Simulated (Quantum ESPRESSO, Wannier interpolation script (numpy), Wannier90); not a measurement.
# Turning the moments of 2H MoCl2 monolayer, part 2 of 2

The moments of 2H MoCl2 monolayer are set along different axes. Does the Hall vector follow them, and does its size change?

Quantum ESPRESSO and Wannier90; PBE, plane waves, spinors with spin–orbit coupling; Wannier interpolation.

So far. Step 3 (Relaxation): Over 9 geometries the lattice constant goes from 3.157 to 3.129 Å and the thickness between the outer atoms from 3.53 to 3.57 Å; the total force ends at 0.0091 eV/Å. Step 4 (SCF on spinors, Quantum ESPRESSO): The largest moment ends at 0.40 μB, far under the largest typed one.

### 8. Sums over the zone

Level of this step: Wannier interpolation of PBE plane-wave DFT on spinors with spin-orbit coupling, PseudoDojo norm-conserving fully relativistic potentials; rigid bands, intrinsic parts; majority spin along the axis (Wannier interpolation script (numpy)).

The Berry curvature peaks sharply where spin–orbit coupling splits states near the Fermi energy, so the sum is repeated on finer meshes, and a temperature smooths the occupation step.

A script takes Wannier90's subspace and gauge as they are, with no iterations of its own, and reads the exact spin matrices. Pairs of states closer than 0.02 eV are damped in the spin and orbital sums (the key broadening serves the optics alone). Meshes are rounded to multiples of the Wannier mesh, and the results are averaged over the point group, which imposes its zeros and equalities. The cell holds 16.3 Å along the normal, vacuum included. Logs give S/cm of that cell; tables and results give the sheet's conductance, and components with a current or field along the normal have no meaning. The axis is that of the majority spin, which the programs print as a positive magnetization.

berry.in

```
seed = w
model = wannier90
reduce_mesh = true
fermi_energy = 2.24879
temperature = 300
threads = 4
electrons = 20
moments = 0.000 -0.000 0.399  -0.000 0.000 0.024  0.000 -0.000 0.024
meshes = 60 60 1  130 130 1  195 195 1
outer_window = -16.41 23.38
frozen_window = -16.41 4.75
broadening = 0.2
plane = -0.5 -0.5 -0.0  1 0 0  0 1 0
plane_points = 61
node_window = 0.2
node_mesh = 14
filled_bands = 20
```

The run is started by

```sh
> python berry.py berry.in
```

The log of the run:

```text
Wannier interpolation of Berry-phase quantities

 bands 94, functions 28, k-points 25 (5 5 1), neighbours 8
 states in the outer window: 72 to 92; frozen: 26 to 27
 subspace: Omega_I = 25.9923 A^2 [...]; least singular value of the projections 5.72e-02; [...]; share on the trial orbitals 0.9392
 total spread 71.1167 A^2
   n      centre (A)                     spread (A^2)
   1    1.5651    0.9017    8.1600     1.7083
   2   -0.0207   -0.0221    8.1600     1.2407
   3   -0.0711   -0.0610    8.1600     1.2418
   4    0.0003    0.1165    8.1600     1.2319
   5   -0.0002    0.0108    8.1600     1.3012
   6   -0.0002    0.0100    8.1600     1.3483
[...]
sums are averaged over 12 operations of the point group (6 with time reversal)
 Fermi level of the model for 20 electrons at 300 K: 2.2427 eV (-6 meV from the typed one)
 model ready after 2 s

 anomalous Hall conductivity at the Fermi level (S/cm)
   mesh            T = 0: yz          zx          xy    |  T: yz          zx          xy       seconds   points summed
   60   60    1          0.0         0.0      -138.7  |         0.0         0.0      -109.5       1.6      3600
  130  130    1          0.0         0.0        70.7  |         0.0         0.0       106.6       1.5      3150
  195  195    1          0.0         0.0        71.0  |         0.0         0.0       103.3       2.8      6850
 mesh 60 60 1: spin Hall z:xy x:yz y:zx     241.9      -1.0      -0.5; orbital     768.0    -232.1     200.1; Nernst   0.000   0.000   0.398
 mesh 130 130 1: spin Hall z:xy x:yz y:zx     134.1       0.7       4.8; orbital     777.5    -219.7     213.0; Nernst   0.000   0.000  -0.154
 mesh 195 195 1: spin Hall z:xy x:yz y:zx     134.7       0.7       4.7; orbital     770.1    -219.9     212.4; Nernst   0.000   0.000  -0.145
 largest part removed by the averaging on the shifted mesh 60 60 1 (noise of model and mesh): ahc 0, shc 25, ohc 167

 at the Fermi level, T = 300 K: states below 19.999, density of states 3.388 /eV a cell
 anomalous Nernst conductivity yz zx xy (A/(m K)):     0.000     0.000    -0.145
 plasma energies xx yy zz (eV):    3.714    3.714    0.000
 spin moment of the model (muB):    0.000    0.000    0.428
 orbital moment about the atoms (muB):   0.0000   0.0000  -0.0162
 spin Hall conductivity ((hbar/e) S/cm); rows current, columns field
   x         0.0        0.0        0.0
             0.0        0.0        0.7
             0.0       -4.7        0.0
   y         0.0        0.0       -0.7
             0.0        0.0        0.0
             4.7        0.0        0.0
   z         0.0      134.7        0.0
          -134.7        0.0        0.0
             0.0        0.0        0.0
 orbital (atom-centred) Hall conductivity ((hbar/e) S/cm); rows current, columns field
   x         0.0        0.0        0.0
             0.0        0.0     -219.9
             0.0     -212.4        0.0
   y         0.0        0.0      219.9
             0.0        0.0        0.0
           212.4        0.0        0.0
   z         0.0      770.1        0.0
          -770.1        0.0        0.0
             0.0        0.0        0.0
[...]
curvature map on 61 x 61 points: largest |Omega| x y z (A^2)        0.0        0.0      587.1

 touching points of neighbouring bands within 0.2 eV: 26 found (1 s; the search isn't exhaustive)
    k (fractional)              lower band  E-EF (eV)  Chern number
  -0.4906   0.2191   0.0000       20       0.057 line or unresolved
  -0.1985   0.2907   0.0000       21       0.044 line or unresolved
  -0.0536   0.0029   0.0000       22      -0.117 line or unresolved
   0.2314  -0.2817   0.0000       21       0.103 line or unresolved
  -0.0834  -0.1838   0.0000       21       0.002 line or unresolved
  -0.4218  -0.2714   0.0000       20       0.101 line or unresolved
   0.2359  -0.0629   0.0000       22       0.004 line or unresolved
  -0.1972   0.1186   0.0000       21      -0.187 line or unresolved
   0.0737   0.2305   0.0000       21       0.144 line or unresolved
  -0.2447  -0.3235   0.0000       20       0.112 line or unresolved
  -0.1167  -0.1541   0.0000       21      -0.015 line or unresolved
  -0.2707  -0.4296   0.0000       20       0.057 line or unresolved
   0.2339  -0.1709   0.0000       22      -0.006 line or unresolved
  -0.2237  -0.3201   0.0000       20       0.071 line or unresolved
   0.1020   0.0058   0.0000       22      -0.110 line or unresolved
  -0.4692   0.1220   0.0000       19       0.115 line or unresolved
   0.2350   0.0677   0.0000       21       0.147 line or unresolved
   0.3012   0.2297   0.0000       19      -0.100 line or unresolved
  -0.3120  -0.2175   0.0000       19      -0.080 line or unresolved
  -0.3660  -0.3219   0.0000       19      -0.145 line or unresolved
  -0.3325  -0.2317   0.0000       20       0.143 line or unresolved
  -0.4721   0.1242   0.0000       19       0.119 line or unresolved
  -0.0781   0.2536   0.0000       21      -0.023 line or unresolved
   0.4094  -0.3350   0.0000       19      -0.004 line or unresolved
  -0.0701  -0.0074   0.0000       23       0.029 line or unresolved
  -0.2562   0.2424   0.0000       21       0.066 line or unresolved

 hybrid Wannier centres of the lowest 20 bands of the model
   normal  place   least direct gap (eV)   Chern number
   b3      0.0          0.000      not separated

 done after 12 s
```

Elapsed: 12 s, on 4 threads of Arm Neoverse V1, shared host; peak memory 0.19 GiB.

The model's spin moment lies too far from the self-consistent one (limit: 5 % plus 0.06 μB), so its sums are not taken as properties.

This step gave:

| Item | Value |
| --- | --- |
| least singular value of the projections | 0.05716 |
| miss along the path near the Fermi energy, r.m.s. | 0.0117 eV |
| miss along the path near the Fermi energy, largest | 0.0574 eV |

### 9. SCF on spinors, Quantum ESPRESSO

The moments are set along another axis, and the chain is run anew.

Starting order: parallel moments, majority spin along (1.00, 0.00, 0.00).

scf.in

```
&control
  calculation = 'scf', prefix = 'w', outdir = './tmp', pseudo_dir = './pseudo'
/
&system
  ibrav = 0, nat = 3, ntyp = 2
  ecutwfc = 54
  occupations = 'smearing', smearing = 'fd', degauss = 0.003675
  nbnd = 39
  noncolin = .true., lspinorb = .true.
  starting_magnetization(1) = 0.214, angle1(1) = 90.0000, angle2(1) = 0.0000
/
&electrons
  conv_thr = 1e-09, mixing_beta = 0.2, mixing_mode = 'plain', electron_maxstep = 100
/
CELL_PARAMETERS angstrom
 3.12936248 0.00000000 0.00000000
 -1.56468124 2.71010741 0.00000000
 0.00000000 0.00000000 16.32000000
ATOMIC_SPECIES
 Mo 1.0 Mo.upf
 Cl 1.0 Cl.upf
ATOMIC_POSITIONS crystal
 Mo -0.00000000 -0.00000000 0.50000000
 Cl 0.33333333 0.66666667 0.60931068
 Cl 0.33333333 0.66666667 0.39068932
K_POINTS automatic
 8 8 1 0 0 0
```

The run is started by

```sh
> OMP_NUM_THREADS=1 mpirun -n 4 pw.x -nk 4 -in scf.in > scf.out
```

The log of the run:

```text
[excerpt: banner, timings and solver notes left out]
[banner, memory and clock lines left out]
     bravais-lattice index     =            0
     lattice parameter (alat)  =       5.9136  a.u.
     unit-cell volume          =     934.0264 (a.u.)^3
     number of atoms/cell      =            3
     number of atomic types    =            2
     number of electrons       =        28.00
[...]
xc contribution           =     -38.55116999 Ry
     ewald contribution        =     272.25150725 Ry
     total magnetization       =     0.56     0.00    -0.00 Bohr mag/cell
     absolute magnetization    =     0.57 Bohr mag/cell
     convergence has been achieved in  22 iterations
     XML data file, charge density, pseudopotentials, collected wavefunctions
                                        0.00s GPU  (     556 calls)
                                        0.00s GPU  (     556 calls)
[key lines of the parts left out:]
!    total energy              =    -206.17366486 Ry
the Fermi energy is     2.2478 ev
```

Run time: 2.2 min. Hardware: 4 MPI ranks; 8.9 min of CPU time.

This step gave:

```
Fermi energy           : 2.248 eV
magnetization          : 0.56, 0, 0 μB
absolute magnetization : 0.57 μB
```

The largest moment ends at 0.40 μB, far under the largest typed one.

### 10. Wannier90

Wannier90 is run for this member, with up to 200 localisation steps.

w.win

```
num_wann = 28
num_bands = 94
exclude_bands = 1-8
dis_win_max = 23.38
dis_froz_max = 4.75
dis_num_iter = 200
dis_conv_tol = 1e-7
dis_mix_ratio = 0.8
num_iter = 200
conv_tol = 1e-6
conv_window = 4
num_print_cycles = 50
guiding_centres = true
spinors = true
spn_formatted = true
write_u_matrices = true
begin projections
f=-0.000000,-0.000000,0.500000:s;d
f=0.333333,0.666667,0.609311:s;p
f=0.333333,0.666667,0.390689:s;p
end projections
begin unit_cell_cart
ang
 3.12936248 0.00000000 0.00000000
 -1.56468124 2.71010741 0.00000000
 0.00000000 0.00000000 16.32000000
end unit_cell_cart
begin atoms_frac
Mo -0.00000000 -0.00000000 0.50000000
Cl 0.33333333 0.66666667 0.60931068
Cl 0.33333333 0.66666667 0.39068932
end atoms_frac
mp_grid = 5 5 1
begin kpoints
 0.0000000000 0.0000000000 0.0000000000
 0.0000000000 0.2000000000 0.0000000000
 0.0000000000 0.4000000000 0.0000000000
 ... (the rest of the uniform mesh)
end kpoints
```

The run is started by

```sh
> OMP_NUM_THREADS=1 mpirun -n 4 wannier90.x w > wannier90.out
```

The log of the run:

```text
[excerpt: banners, tables of k-points and intermediate centres left out]
                                    SYSTEM
                                    ------
                              Lattice Vectors (Ang)
                    a_1     3.129362   0.000000   0.000000
                    a_2    -1.564681   2.710107   0.000000
                    a_3     0.000000   0.000000  16.320000
                   Unit Cell Volume:     138.40843  (Ang^3)
                        Reciprocal-Space Vectors (Ang^-1)
                    b_1     2.007816   1.159213  -0.000000
[...]
 All done: wannier90 exiting
```

Read from the output:

| Quantity | Value |
| --- | --- |
| gauge-invariant spread | 25.99 Å² |
| diagonal spread | 0.02561 Å² |
| off-diagonal spread | 4.206 Å² |
| total spread | 30.22 Å² |

Interpolated by postw90 (geninterp) along a path through the zone, the model misses the run's bands near the Fermi energy by 13 meV r.m.s. (58 meV at most).

### 11. Interpolation on dense meshes

The same sums are made on Wannier90's model.

berry.in: that of step 8 with these lines changed.

```diff
@@ -3,3 +3,3 @@
 reduce_mesh = true
-fermi_energy = 2.24879
+fermi_energy = 2.24776
 temperature = 300
@@ -7,3 +7,3 @@
 electrons = 20
-moments = 0.000 -0.000 0.399  -0.000 0.000 0.024  0.000 -0.000 0.024
+moments = 0.398 0.000 0.000  0.024 -0.000 0.000  0.024 -0.000 -0.000
 meshes = 60 60 1  130 130 1  195 195 1
```

The run is started by

```sh
> python berry.py berry.in
```

The log of the run:

```text
Wannier interpolation of Berry-phase quantities

 bands 94, functions 28, k-points 25 (5 5 1), neighbours 8
 states in the outer window: 72 to 92; frozen: 26 to 27
 subspace: Omega_I = 25.9917 A^2 [...]; least singular value of the projections 5.72e-02; [...]; share on the trial orbitals 0.9392
 total spread 193.4129 A^2
   n      centre (A)                     spread (A^2)
   1    0.0030    1.9160    8.1600    42.0464
   2    0.0036    1.9158    8.1600    42.0463
   3   -0.0454   -1.8361    8.1596    42.0299
   4   -0.0369   -1.8344    8.1604    42.0307
   5   -1.8779   -0.6512    9.7520     0.8944
   6   -1.8763   -0.6488    6.5673     0.8945
[...]
sums are averaged over 4 operations of the point group (2 with time reversal)
 Fermi level of the model for 20 electrons at 300 K: 2.2857 eV (+38 meV from the typed one)
 model ready after 3 s

 anomalous Hall conductivity at the Fermi level (S/cm)
   mesh            T = 0: yz          zx          xy    |  T: yz          zx          xy       seconds   points summed
   60   60    1          8.3         0.0         0.0  |         8.0         0.0         0.0       1.7      3600
  130  130    1         13.3         0.0         0.0  |        13.2         0.0         0.0       2.0      4575
  195  195    1         13.8         0.0         0.0  |        12.7         0.0         0.0       5.1     10000
 mesh 60 60 1: spin Hall z:xy x:yz y:zx     598.6       2.5      30.2; orbital    1131.8     688.6     340.1; Nernst   0.008   0.000   0.000
 mesh 130 130 1: spin Hall z:xy x:yz y:zx     451.2      -0.3      23.7; orbital    1454.8     664.1     414.0; Nernst  -0.012   0.000   0.000
 mesh 195 195 1: spin Hall z:xy x:yz y:zx     458.2      -0.2      25.0; orbital    1420.4     668.5     391.5; Nernst  -0.016   0.000   0.000
 largest part removed by the averaging on the shifted mesh 60 60 1 (noise of model and mesh): ahc 79, shc 303, ohc 1245

 at the Fermi level, T = 300 K: states below 20.000, density of states 3.799 /eV a cell
 anomalous Nernst conductivity yz zx xy (A/(m K)):    -0.016     0.000     0.000
 plasma energies xx yy zz (eV):    4.821    6.222    0.000
 spin moment of the model (muB):    0.715    0.000    0.000
 orbital moment about the atoms (muB):  -0.0515   0.0000   0.0000
 spin Hall conductivity ((hbar/e) S/cm); rows current, columns field
   x         0.0        0.0        0.0
             0.0        0.0       -0.2
             0.0      -33.8        0.0
   y         0.0        0.0       -3.8
             0.0        0.0        0.0
            25.0        0.0        0.0
   z         0.0      458.2        0.0
           522.1        0.0        0.0
             0.0        0.0        0.0
 orbital (atom-centred) Hall conductivity ((hbar/e) S/cm); rows current, columns field
   x         0.0        0.0        0.0
             0.0        0.0      668.5
             0.0     -263.2        0.0
   y         0.0        0.0     -443.7
             0.0        0.0        0.0
           391.5        0.0        0.0
   z         0.0     1420.4        0.0
          1629.2        0.0        0.0
             0.0        0.0        0.0
 Berry curvature dipole D_ab:   0.0000   0.0000   0.1612   0.0000   0.0000   0.0000   0.0000   0.0000   0.0000

[...]
curvature map on 61 x 61 points: largest |Omega| x y z (A^2)       17.7       11.2     1799.8

 touching points of neighbouring bands within 0.2 eV: 1 found (1 s; the search isn't exhaustive)
    k (fractional)              lower band  E-EF (eV)  Chern number
  -0.4243   0.1508   0.0000       20       0.140 line or unresolved

 hybrid Wannier centres of the lowest 20 bands of the model
   normal  place   least direct gap (eV)   Chern number
   b3      0.0          0.011                  0

 done after 15 s
```

Wall time 16 s (4 threads); peak memory 0.19 GiB; 45 s of CPU time.

The model's spin moment lies too far from the self-consistent one (limit: 5 % plus 0.06 μB), so its sums are not taken as properties.

Numbers from this step:

```
least singular value of the projections            : 0.05721
miss along the path near the Fermi energy, r.m.s.  : 0.0132 eV
miss along the path near the Fermi energy, largest : 0.0583 eV
```

### 12. Summary of results

| Item | Value |
| --- | --- |
| comparison | none obtained |

What this shows: Fewer than two runs gave values that stand (spin along (0.00, 0.00, 1.00): the model's moment is off and spin along (1.00, 0.00, 0.00): the model's moment is off), so the series gives no comparison.

[Logs and program files are shortened in this print: banners, set-up blocks, solver, clock and traceback lines can be left out without a mark of their own.]

[Logs are printed without paths, hosts, clocks, repeated set-up lines and the standing remarks that a program may print on its own settings, such as how far it seeks lower states.]

[Hosts, paths, dates, database ids (printed as entryN), source tags and the programs' standing remarks are cut or masked in the printed files.]

[Where a cell is said to come from a database of computed structures, the database is the Materials Project.]

[Lattice constants of own cells that a recipe calls measured were typed without a cited source.]

[This study's Quantum ESPRESSO runs used version 7.5.]
